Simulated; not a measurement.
## A low-energy model for OsBr2 (1T sheet): bands, U and J

Wanted: the parameters of a Hubbard-Kanamori model for OsBr2 (1T sheet).

Program: an electronic-structure code. Level of theory: non-magnetic LDA, then constrained RPA, plane waves, PAW. Results are calculated unless marked as measured.

Report form: the programs' logs are mostly left out.

## (1) Set-up

The cell holds 3 atoms: 1 Os and 2 Br. Its edges and angles: a = 3.752 Å, b = 3.752 Å, c = 30.253 Å, α = 90.0°, β = 90.0°, γ = 120.0°. Vacuum lies along c.

The structure was relaxed with LDA. The structure was generated from a model, not taken from a measurement. The runs that relaxed it are not among those shown. The program's search for lower electronic states was switched off, so nothing shows that the state found is the lowest. Spin-orbit coupling is left out unless a step names it. The default PAW set here is soft_2. Its files were made with PBE. The Coulomb interaction is cut off across the vacuum.

## (2) LDA bands and orbital weights

This step: DFT, LDA, plane waves, PAW.

Input file input.yaml:

```yaml
crystal:
  lattice:
    - [0.0, 2.65290628, 2.65290628]
    - [2.65290628, -2.65290628, 0.0]
    - [17.46662, 17.46662, -17.46662]
  atoms:
    - { symbol: Os, position: [0.0, 0.0, 0.3177617107] }
    - { symbol: Br, position: [0.3333333333, 0.6666666667, 0.3584294987] }
    - { symbol: Br, position: [0.6666666667, 0.3333333333, 0.2770939227] }
  periodic: [true, true, false]
kpoints:
  mp_grid: { grid: [6, 6, 1] }
  band_path:
    path:
      - [0.0, 0.0, 0.0]
      - [0.5, 0.0, 0.0]
      - [0.33333333, 0.33333333, 0.0]
      - [0.0, 0.0, 0.0]
    npoints: 10
hamiltonian:
  xc: lda
scf:
  occupations: { method: gaussian, width: 0.08 }
  n_extra_bands: 19
  max_iter: 150
  lower_state_search: "off"
output:
  eigenvalues: true
  forces: true
  stress: true
  fatbands: true
  write_density: true
  write_potential: true
  elf: true
  volumetric_format: npy
```

Launch:

```
$ dft run input.yaml --threads 4 --pin off --max-ram 14745MiB --backend cpu --events-out ev --progress --plain --runs-dir out
```

It took 8 s on 4 threads of Arm Neoverse V1, shared host; peak memory 0.63 GiB.

This step gave:

| Property | Result |
| --- | --- |
| filled bands | 15 |
| gap | 1.145 eV |
| valence top at | k = (0.200, 0.000, 0.000) |
| conduction bottom at | k = (0.250, 0.000, 0.000) |
| least direct gap | 1.154 eV |

The gap is indirect, with the least direct gap 0.010 eV higher.

Electronic bands along the path, in eV, zero at the Fermi level:

```
  point  band 12  band 13  band 14  band 15  band 16  band 17  band 18  band 19
      Γ    -3.94    -2.22    -2.22    -1.08     1.76     1.76     2.18     3.24
halfway    -3.87    -2.03    -1.31    -0.65     0.51     1.34     3.58     3.91
      M    -4.73    -2.09    -1.37    -1.33     1.57     1.67     3.48     3.96
halfway    -4.87    -1.74    -1.22    -1.22     1.13     1.39     4.01     4.99
      K    -5.32    -1.81    -0.96    -0.96     1.02     1.02     4.73     6.25
halfway    -3.91    -1.75    -1.25    -0.80     0.76     0.80     4.23     4.33
      Γ    -3.94    -2.22    -2.22    -1.08     1.76     1.76     2.18     3.24
```

Of the projections kept (Os 5d, Br 4p), the largest for each band there; the rest of the weight can lie on other orbitals:

```
point     band 12     band 13     band 14     band 15     band 16     band 17     band 18     band 19
    Γ  Br 4p 0.99  Os 5d 0.97  Os 5d 0.97  Os 5d 0.71  Os 5d 0.54  Os 5d 0.54  Br 4p 0.11  Br 4p 0.01
    M  Br 4p 0.99  Os 5d 0.78  Os 5d 0.93  Os 5d 0.99  Os 5d 0.62  Os 5d 0.57  Br 4p 0.20  Br 4p 0.01
    K  Br 4p 0.98  Os 5d 0.97  Os 5d 0.83  Os 5d 0.83  Os 5d 0.60  Os 5d 0.60  Br 4p 0.24  Os 5d 0.02
    Γ  Br 4p 0.99  Os 5d 0.97  Os 5d 0.97  Os 5d 0.71  Os 5d 0.54  Os 5d 0.54  Br 4p 0.11  Br 4p 0.01
```

Electrostatic potential energy in the ca plane at fractional y = 0.333, with atoms of Br within 0.2 Å of it. With pseudopotentials it is smooth inside the atoms' cores, unlike the true potential.

Ten even steps from '0' (-38 eV) to '9' (0 eV), each cell a mean:
```
99999999999999999987567889999999999999999999
99999999999999999961004899999999999999999999
99999999999999999830000699999999999999999999
99999999999999999830000699999999999999999999
99999999999999999851003799999999999999999999
99999999999999999986457889999999999999999999
99999999999999999999888888888999999999999999
99999999999999999999998767778999999999999999
99999999999999999999998767778999999999999999
99999999999999999999888778888999999999999999
```
Columns run along c (16.0 Å, from fractional 0.03 to 0.56 of the cell; values clipped at the 3rd and 97th percentile), rows up along a (3.8 Å). Atoms in or near the plane, at fractional coordinates: Br at (0.28, 0.67).

ELF in the ca plane at fractional y = 0.333, with atoms of Br within 0.2 Å of it. It is the smooth field of the valence electrons, not physical close to the nuclei.

Ten even steps from '0' (0.00) to '9' (0.91), each cell a mean:
```
00000000000000024678886322233210000000000000
00000000000000247998678521110000000000000000
00000000000001368995017720000000000000000000
00000000000001368995017720000000000000000000
00000000000000247998568521100000000000000000
00000000000000124688886322232210000000000000
00000000000000001234543223455431000000000000
00000000000000000001223323677643100000000000
00000000000000000001223423677653100000000000
00000000000000001234443223566532000000000000
```
Columns run along c (16.0 Å, from fractional 0.03 to 0.56 of the cell), rows up along a (3.8 Å). Atoms in or near the plane, at fractional coordinates: Br at (0.28, 0.67).

## (3) Constrained RPA: Os eg, bands c1 to c2, 6×6×1 mesh, medium accuracy

Constrained RPA screens the interaction with every transition except those inside the target bands, which a later many-body model would treat itself.

This step: constrained RPA on LDA, plane waves, PAW.

input.yaml, the sections that differ from step 2:

```yaml
kpoints:
  mp_grid: { grid: [6, 6, 1] }
output:
  crpa:
    kmesh: [6, 6, 1]
    target_bands: [c1, c2]
    projections: [{ species: Os, l: d, shell: 5, orbitals: [dz2, dx2-y2] }]
  local_orbitals:
    kmesh: [12, 12, 1]
    orbitals: [{ species: Os, l: d, shell: 5, orbitals: [dz2, dx2-y2] }]
    window: { bands: [c1, c2] }
    seedname: lo
# crystal, hamiltonian, scf: as in step 2
```

Wall time 1.7 min (4 threads); peak memory 1.9 GiB.

This step gave:

* U: 2.122 eV
* U prime (inter-orbital): 1.676 eV
* J: 0.2229 eV
* bare V: 8.436 eV
* bare J: 0.3752 eV
* stated bound on U: 0.004221 eV
* U over bare V: 0.2516
* electrons in the window: 0
* head of the constrained inverse dielectric matrix: 0.5670
* least eigenvalue of the projection's overlap: 0.4638
* target functions: 2
* bands in the sums: 34
* r.m.s. miss of the model bands: 0.002339 eV
* width of the target bands: 1.253 eV
* weight of the projected orbitals in the window: 0.5728

On the Os eg shell, screening brings the on-site interaction from 8.4 eV down to U = 2.12 eV.

Kanamori averages over each shell's functions. Crpa shells, by row:

```
site  element  shell  orbitals  U (eV)  U' (eV)  J (eV)  bare V (eV)  bare V' (eV)  bare J (eV)  bound on U (eV)
   1       Os     5D         2   2.122    1.676  0.2229        8.436         7.685       0.3752         0.004221
```

Density-density elements U_iijj, eV. U matrix, by row:

```
   orbital  Os1 dz2  Os1 dx2-y2
   Os1 dz2    2.122       1.676
Os1 dx2-y2    1.676       2.122
```

Exchange elements U_ijji, eV. J matrix, by row:

```
   orbital  Os1 dz2  Os1 dx2-y2
   Os1 dz2        -       0.223
Os1 dx2-y2    0.223           -
```

Projected local orbitals of the target window. Electronic bands along the path, in eV, zero at the Fermi level; # counts the bands kept:

```
  point    #1    #2
      Γ  1.76  1.76
halfway  0.51  1.34
      M  1.57  1.67
halfway  1.13  1.39
      K  1.02  1.02
halfway  0.76  0.80
      Γ  1.76  1.76
```

The same for Kohn-Sham, solved directly:

```
point    #1    #2
    Γ  1.76  1.76
    M  1.57  1.67
    K  1.02  1.02
    Γ  1.76  1.76
```

Onsite levels, by row:

```
   orbital  level less Fermi level (eV)
   Os1 dz2                        1.125
Os1 dx2-y2                        1.125
```

Largest distinct elements between sites. Hoppings, by row:

```
      from          to     cell  distance (Å)   t (eV)
Os1 dx2-y2  Os1 dx2-y2   0 -2 0         7.504   0.1678
   Os1 dz2     Os1 dz2    2 0 0         7.504   0.1266
   Os1 dz2  Os1 dx2-y2   -2 0 0         7.504   0.0714
Os1 dx2-y2  Os1 dx2-y2  -2 -2 0         7.504   0.0441
   Os1 dz2     Os1 dz2   0 -1 0         3.752  -0.0339
   Os1 dz2     Os1 dz2  -2 -1 0         6.498   0.0277
Os1 dx2-y2  Os1 dx2-y2   -1 0 0         3.752  -0.0254
Os1 dx2-y2  Os1 dx2-y2  -1 -2 0         6.498   0.0223
Os1 dx2-y2  Os1 dx2-y2   0 -3 0         11.26   0.0198
   Os1 dz2  Os1 dx2-y2  -1 -1 0         3.752  -0.0147
   Os1 dz2     Os1 dz2  -3 -3 0         11.26   0.0138
   Os1 dz2     Os1 dz2   1 -1 0         6.498   0.0113
```

## (4) Constrained RPA: Os t2g, bands v3 to v1, 6×6×1 mesh, medium accuracy

input.yaml, the sections that differ from step 3:

```yaml
output:
  crpa:
    kmesh: [6, 6, 1]
    target_bands: [v3, v1]
    projections: [{ species: Os, l: d, shell: 5, orbitals: [dxz, dyz, dxy] }]
  local_orbitals:
    kmesh: [12, 12, 1]
    orbitals: [{ species: Os, l: d, shell: 5, orbitals: [dxz, dyz, dxy] }]
    window: { bands: [v3, v1] }
    seedname: lo
# crystal, kpoints, hamiltonian, scf: as in step 3
```

The job ended after 2.1 min (4 threads; peak memory 1.8 GiB).

This step gave:

```
U                                                 : 2.575 eV
U prime (inter-orbital)                           : 1.994 eV
J                                                 : 0.2600 eV
bare V                                            : 10.86 eV
bare J                                            : 0.3999 eV
stated bound on U                                 : 0.005888 eV
U over bare V                                     : 0.2370
electrons in the window                           : 6
head of the constrained inverse dielectric matrix : 0.5670
least eigenvalue of the projection's overlap      : 0.6630
target functions                                  : 3
bands in the sums                                 : 30
r.m.s. miss of the model bands                    : 8.45e-4 eV
width of the target bands                         : 1.579 eV
weight of the projected orbitals in the window    : 0.8577
```

On the Os t2g shell, screening brings the on-site interaction from 10.9 eV down to U = 2.58 eV.

Kanamori averages over each shell's functions. Crpa shells, by row:

```
site  element  shell  orbitals  U (eV)  U' (eV)  J (eV)  bare V (eV)  bare V' (eV)  bare J (eV)  bound on U (eV)
   1       Os     5D         3   2.575    1.994    0.26        10.86         9.984       0.3999         0.005888
```

Density-density elements U_iijj, eV. U matrix, by row:

```
orbital  Os1 dxz  Os1 dyz  Os1 dxy
Os1 dxz    2.575    1.994    1.994
Os1 dyz    1.994    2.575    1.994
Os1 dxy    1.994    1.994    2.575
```

Exchange elements U_ijji, eV. J matrix, by row:

```
orbital  Os1 dxz  Os1 dyz  Os1 dxy
Os1 dxz        -     0.26     0.26
Os1 dyz     0.26        -     0.26
Os1 dxy     0.26     0.26        -
```

Projected local orbitals of the target window. Electronic bands along the path, in eV, zero at the Fermi level; # counts the bands kept:

```
  point     #1     #2     #3
      Γ  -2.22  -2.22  -1.08
halfway  -2.03  -1.31  -0.65
      M  -2.09  -1.37  -1.33
halfway  -1.74  -1.22  -1.22
      K  -1.81  -0.96  -0.96
halfway  -1.75  -1.25  -0.80
      Γ  -2.22  -2.22  -1.08
```

The same for Kohn-Sham, solved directly:

```
point     #1     #2     #3
    Γ  -2.22  -2.22  -1.08
    M  -2.09  -1.37  -1.33
    K  -1.81  -0.96  -0.96
    Γ  -2.22  -2.22  -1.08
```

Onsite levels, by row:

```
orbital  level less Fermi level (eV)
Os1 dxz                       -1.389
Os1 dyz                       -1.389
Os1 dxy                       -1.389
```

Largest distinct elements between sites. Hoppings, by row:

```
   from       to     cell  distance (Å)   t (eV)
Os1 dxz  Os1 dxz    1 1 0         3.752  -0.1416
Os1 dxy  Os1 dxy   0 -2 0         7.504  -0.1337
Os1 dxy  Os1 dyz  -1 -1 0         3.752  -0.1065
Os1 dyz  Os1 dxz  -2 -1 0         6.498  -0.0666
Os1 dxy  Os1 dxy    1 1 0         3.752   0.0487
Os1 dxz  Os1 dxy    0 1 0         3.752  -0.0477
Os1 dxz  Os1 dyz  -2 -2 0         7.504   0.0116
Os1 dxy  Os1 dxy    0 3 0         11.26  -0.0095
Os1 dyz  Os1 dyz   -2 1 0         9.926  -0.0072
Os1 dxy  Os1 dxz    2 3 0         9.926   0.0063
Os1 dyz  Os1 dyz    2 1 0         6.498  -0.0062
Os1 dxy  Os1 dxy   0 -4 0         15.01   -0.005
```

## (5) Constrained RPA: Os d, bands v3 to c2, 6×6×1 mesh, medium accuracy

input.yaml, the sections that differ from step 4:

```yaml
output:
  crpa:
    kmesh: [6, 6, 1]
    target_bands: [v3, c2]
    projections: [{ species: Os, l: d, shell: 5 }]
  local_orbitals:
    kmesh: [12, 12, 1]
    orbitals: [{ species: Os, l: d, shell: 5 }]
    window: { bands: [v3, c2] }
    seedname: lo
# crystal, kpoints, hamiltonian, scf: as in step 4
```

The job ended after 3.5 min (4 threads; peak memory 2 GiB; 13 min of CPU time).

This step gave:

```
U                                                 : 3.411 eV
U prime (inter-orbital)                           : 2.842 eV
J                                                 : 0.2505 eV
bare V                                            : 10.51 eV
bare J                                            : 0.3526 eV
stated bound on U                                 : 0.008944 eV
U over bare V                                     : 0.3245
electrons in the window                           : 6
head of the constrained inverse dielectric matrix : 0.6703
least eigenvalue of the projection's overlap      : 0.5360
target functions                                  : 5
bands in the sums                                 : 34
r.m.s. miss of the model bands                    : 0.001571 eV
width of the target bands                         : 3.977 eV
weight of the projected orbitals in the window    : 0.7437
```

On the Os d shell, screening brings the on-site interaction from 10.5 eV down to U = 3.41 eV.

Kanamori averages over each shell's functions. Crpa shells, by row:

```
site  element  shell  orbitals  U (eV)  U' (eV)  J (eV)  bare V (eV)  bare V' (eV)  bare J (eV)  bound on U (eV)
   1       Os     5D         5   3.411    2.842  0.2505        10.51         9.673       0.3526         0.008944
```

Density-density elements U_iijj, eV. U matrix, by row:

```
   orbital  Os1 dz2  Os1 dxz  Os1 dyz  Os1 dx2-y2  Os1 dxy
   Os1 dz2    3.088    2.886    2.886       2.535    2.695
   Os1 dxz    2.886    3.626    2.983       2.759    2.983
   Os1 dyz    2.886    2.983    3.626       2.759    2.983
Os1 dx2-y2    2.535    2.759    2.759       3.088     2.95
   Os1 dxy    2.695    2.983    2.983        2.95    3.626
```

Exchange elements U_ijji, eV. J matrix, by row:

```
   orbital  Os1 dz2  Os1 dxz  Os1 dyz  Os1 dx2-y2  Os1 dxy
   Os1 dz2        -    0.198    0.198       0.276    0.271
   Os1 dxz    0.198        -    0.299       0.246    0.299
   Os1 dyz    0.198    0.299        -       0.246    0.299
Os1 dx2-y2    0.276    0.246    0.246           -    0.174
   Os1 dxy    0.271    0.299    0.299       0.174        -
```

Projected local orbitals of the target window. Electronic bands along the path, in eV, zero at the Fermi level; v1 is the highest filled band, c1 the lowest empty one:

```
  point     v3     v2     v1    c1    c2
      Γ  -2.22  -2.22  -1.08  1.76  1.76
halfway  -2.03  -1.31  -0.65  0.51  1.34
      M  -2.09  -1.37  -1.33  1.57  1.67
halfway  -1.74  -1.22  -1.22  1.13  1.39
      K  -1.81  -0.96  -0.96  1.02  1.02
halfway  -1.75  -1.25  -0.80  0.76  0.80
      Γ  -2.22  -2.22  -1.08  1.76  1.76
```

The same for Kohn-Sham, solved directly:

```
point     v3     v2     v1    c1    c2
    Γ  -2.22  -2.22  -1.08  1.76  1.76
    M  -2.09  -1.37  -1.33  1.57  1.67
    K  -1.81  -0.96  -0.96  1.02  1.02
    Γ  -2.22  -2.22  -1.08  1.76  1.76
```

(Part 1 of 2 ends here.)

[Paths, hosts, dates, memory and timing lines, banners, echoed tables and standing remarks are left out of the program output.]

[Logs are printed without paths, hosts, clocks, repeated set-up lines and the standing remarks that a program may print on its own settings, such as how far it seeks lower states.]

[Runs of the session that timed out or met a known fault of the program may be left out.]

[Hosts, paths, dates, database ids (printed as entryN), source tags and the programs' standing remarks are cut or masked in the printed files.]
